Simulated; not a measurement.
# What other settings do to the phonons of (GaAs)2(ZnSe)2 [001] superlattice, started as zinc blende, part 2 of 2

Aim: a phonon run on (GaAs)2(ZnSe)2 [001] superlattice, started as zinc blende at the usual settings, then tests of other inputs against it.

DFT PBEsol, scalar-relativistic, plane waves, PAW.

So far. Step 2 (Linear response at the zone centre): Before it was imposed, the acoustic sum rule was missed by 5.7e-5 eV/Å². Small misses are needed for a sound result but don't prove that mesh and cutoff are converged. The lowest optical mode is real, 56.4 cm⁻¹.

The structure was built from a prototype and need not be the compound's stable phase.

### Step 4. Test: a typed displacement of 0.002 Å

The change under test: a typed displacement of 0.002 Å. A short step drowns in force noise and a long one picks up anharmonic terms. Against the base run the input also has finite displacements, to which this key belongs, in place of linear response, in the unit cell.

The input, input.yaml:

```yaml
crystal:
  lattice:
    - [2.8261958413, 2.8261958413, 0.0]
    - [-2.8518583981, 2.8518583981, 0.0]
    - [0.0, 0.0, 11.2532244405]
  atoms:
    - { symbol: As, position: [0.5, 0.0, 0.1268595071] }
    - { symbol: As, position: [1.0, 0.5, 0.3774528288] }
    - { symbol: Ga, position: [0.0, 0.0, 0.0066261961] }
    - { symbol: Ga, position: [0.5, 0.5, 0.2562115265] }
    - { symbol: Se, position: [0.5, 0.0, 0.6251608511] }
    - { symbol: Se, position: [1.0, 0.5, 0.8735053957] }
    - { symbol: Zn, position: [0.0, 0.0, 0.4920796788] }
    - { symbol: Zn, position: [0.5, 0.5, 0.7421040157] }
kpoints:
  mp_grid: { grid: [8, 8, 4] }
hamiltonian:
  xc: pbesol
scf:
  occupations: { method: gaussian, width: 0.01 }
output:
  eigenvalues: true
phonons:
  method: fd
  supercell: [1, 1, 1]
  amplitude: 0.002
```

Run with:

```sh
$ dft run input.yaml --threads 4 --pin off --max-ram 14336MiB --backend cpu --events-out ev --progress --plain --runs-dir out
```

Numbers of over 12 decimals in the logs are rounded to 6 here.

What it wrote:

```text
Engine: dft, aarch64-unknown-linux-gnu
Pseudopotentials: kind: paw
Pseudopotential: As, paw, valence charge 15, recommended cutoff 420 eV (normal), As.paw
Pseudopotential: Ga, paw, valence charge 13, recommended cutoff 420 eV (normal), Ga.paw
Pseudopotential: Se, paw, valence charge 16, recommended cutoff 420 eV (normal), Se.paw
Pseudopotential: Zn, paw, valence charge 12, recommended cutoff 420 eV (normal), Zn.paw
Functional definition: PBEsol
  exchange = pbesol_x
  correlation = pbesol_c
Crystal: 8 atoms, lattice volume = 181.400 Å³
Basis set: ecut = 420 eV, 3553 PW (Γ), exchange–correlation on 54×54×160 points (8 copies of the dense FFT grid, shifted against one another)
Bands: 68, of which v1, the nominal top of the filled ones, is band 56 counted from 1 (55 counted from 0)
Symmetry: 4 space group operations
k-points: 75 of 256 (time reversal used)
Non-local potential: As, projectors of the file, l = 0: 2, l = 1: 2, l = 2: 3, l = 3: 1
Non-local potential: Ga, projectors of the file, l = 0: 2, l = 1: 2, l = 2: 3, l = 3: 1
Non-local potential: Se, projectors of the file, l = 0: 2, l = 1: 2, l = 2: 3, l = 3: 1
Non-local potential: Zn, projectors of the file, l = 0: 2, l = 1: 2, l = 2: 3, l = 3: 1
PAW form: soft (Blöchl's): semilocal exchange-correlation on the pseudo side does not see the compensation charge
PAW frozen core: As, regenerated for the run's functional, and the local potential with it (the file was generated under x = pbe(κ = 0.804, μ = 0.219515), c = pbe(β = 0.066725))
PAW frozen core: Ga, regenerated for the run's functional, and the local potential with it (the file was generated under x = pbe(κ = 0.804, μ = 0.219515), c = pbe(β = 0.066725))
PAW frozen core: Se, regenerated for the run's functional, and the local potential with it (the file was generated under x = pbe(κ = 0.804, μ = 0.219515), c = pbe(β = 0.066725))
PAW frozen core: Zn, regenerated for the run's functional, and the local potential with it (the file was generated under x = pbe(κ = 0.804, μ = 0.219515), c = pbe(β = 0.066725))
PAW one-centre angular grid: As, 590 points (default); XC on 64 Gauss nodes
PAW one-centre angular grid: Ga, 590 points (default); XC on 64 Gauss nodes
PAW one-centre angular grid: Se, 590 points (default); XC on 64 Gauss nodes
PAW one-centre angular grid: Zn, 590 points (default); XC on 64 Gauss nodes
Initial density: superposition of atomic densities (neutral atoms: chi_scale 0, normalization atom), corrected by the library's trained network
Initial wavefunctions: pseudopotential atomic-orbital guess
Functional: x = pbesol(κ = 0.804, μ = 0.123457), c = pbesol(β = 0.046)
SCF iter   1: F=—  HF=-34526.204511 eV  |F-HF|=—  |Δ(HF+E_count)|=         —  Δρ=3.45e-3  dr2=2.68e-2  ethr=1.77e-3  ⟨swp⟩=6.0  Hψ=19303  notcnv=0  defer=4
preconditioner: auto → Resta (q_TF=auto, 2.518 Å⁻¹)  ε∞=4.4  [insulator: Δε(μ)=0.197 eV  Ē_g=12.752 eV  σ=0.010 eV  W_gap=1.00  n_scr=56 (ndim 8)  ℏωp=23.4 eV  f_vac=0.099  D(μ)=0.00/eV (n_scr^D=0)  ε∞_Penn≈4.4]
SCF iter   2: F=—  HF=-34526.193968 eV  |F-HF|=—  |Δ(HF+E_count)|=   1.05e-2  Δρ=1.44e-3  dr2=6.45e-3  ethr=2.39e-5  ⟨swp⟩=2.0  Hψ=8004  notcnv=0  defer=472
SCF iter   3: F=—  HF=-34526.193029 eV  |F-HF|=—  |Δ(HF+E_count)|=   9.39e-4  Δρ=1.08e-3  dr2=1.89e-3  ethr=5.76e-6  ⟨swp⟩=2.0  Hψ=6876  notcnv=0  defer=472
SCF iter   4: F=—  HF=-34526.192532 eV  |F-HF|=—  |Δ(HF+E_count)|=   4.97e-4  Δρ=3.29e-4  dr2=2.74e-4  ethr=1.69e-6  ⟨swp⟩=2.0  Hψ=6706  notcnv=0  defer=472
SCF iter   5: F=—  HF=-34526.192590 eV  |F-HF|=—  |Δ(HF+E_count)|=   5.82e-5  Δρ=1.22e-4  dr2=3.66e-5  ethr=2.45e-7  ⟨swp⟩=2.0  Hψ=6428  notcnv=0  defer=472
SCF iter   6: F=—  HF=-34526.192634 eV  |F-HF|=—  |Δ(HF+E_count)|=   4.42e-5  Δρ=8.13e-5  dr2=7.39e-6  ethr=3.27e-8  ⟨swp⟩=2.0  Hψ=8078  notcnv=0  defer=472
SCF iter   7: F=—  HF=-34526.192628 eV  |F-HF|=—  |Δ(HF+E_count)|=   6.67e-6  Δρ=2.21e-5  dr2=7.09e-7  ethr=6.59e-9  ⟨swp⟩=2.0  Hψ=8078  notcnv=0  defer=472
SCF iter   8: F=—  HF=-34526.192628 eV  |F-HF|=—  |Δ(HF+E_count)|=   6.99e-7  Δρ=1.15e-5  dr2=1.52e-7  ethr=6.33e-10  ⟨swp⟩=2.0  Hψ=6482  notcnv=0  defer=472
SCF iter   9: F=—  HF=-34526.192628 eV  |F-HF|=—  |Δ(HF+E_count)|=   7.34e-8  Δρ=3.56e-6  dr2=1.64e-8  ethr=1.36e-10  ⟨swp⟩=2.0  Hψ=8078  notcnv=0  defer=472
SCF iter  10: F=—  HF=-34526.192628 eV  |F-HF|=—  |Δ(HF+E_count)|=   2.21e-8  Δρ=1.38e-6  dr2=3.01e-9  ethr=1.47e-11  ⟨swp⟩=2.0  Hψ=7328  notcnv=0  defer=472
[...]
SCF 1 converged in 14 iterations: F = -34526.192628 eV  dr2 = 8.08e-12
[...]
Symmetry: 1 space group operations
k-points: 132 of 256 (time reversal used)
[...]
SCF 2 converged in 9 iterations: F = -34526.192611 eV  dr2 = 1.51e-12
[...]
SCF 3 converged in 5 iterations: F = -34526.192611 eV  dr2 = 1.15e-12
[...]
SCF 4 converged in 9 iterations: F = -34526.192615 eV  dr2 = 1.19e-12
[...]
SCF 5 converged in 5 iterations: F = -34526.192615 eV  dr2 = 9.47e-13
[...]
SCF 6 converged in 9 iterations: F = -34526.192608 eV  dr2 = 7.76e-13
[...]
SCF 7 converged in 5 iterations: F = -34526.192608 eV  dr2 = 6.21e-13
[...]
SCF 8 converged in 9 iterations: F = -34526.192615 eV  dr2 = 2.33e-12
[...]
SCF 9 converged in 5 iterations: F = -34526.192614 eV  dr2 = 7.84e-13
[...]
SCF 10 converged in 9 iterations: F = -34526.192608 eV  dr2 = 4.82e-13
[...]
SCF 11 converged in 5 iterations: F = -34526.192608 eV  dr2 = 7.98e-13
[...]
```

Wall time 8 min (4 threads of Arm Neoverse V1, shared host); peak memory 1.6 GiB.

The run was cut off at the time limit after its SCF cycle had converged; no result of it is taken.

The program's message: “Warning: RAYON”

### Step 5. Summary of results

```
highest optical mode at the zone centre (no LO-TO term), base : 279 cm⁻¹
lowest optical zone-centre mode, base                         : 56.4 cm⁻¹
```

**Reading.** With Fermi-Dirac smearing 1 eV the run was stopped at its time limit after 3038 s, which says nothing on the setting. With a typed displacement of 0.002 Å the run was stopped at its time limit after 481 s, which says nothing on the setting. The starting cell was built on a prototype and not taken from a measurement, so the phase need not exist. These are harmonic frequencies at zero temperature: anharmonic shifts, linewidths and thermal expansion are left out.

[Logs are printed without paths, hosts, clocks, repeated set-up lines and the standing remarks that a program may print on its own settings, such as how far it seeks lower states.]

[Hosts, paths, dates, database ids (printed as entryN), source tags and the programs' standing remarks are cut or masked in the printed files.]
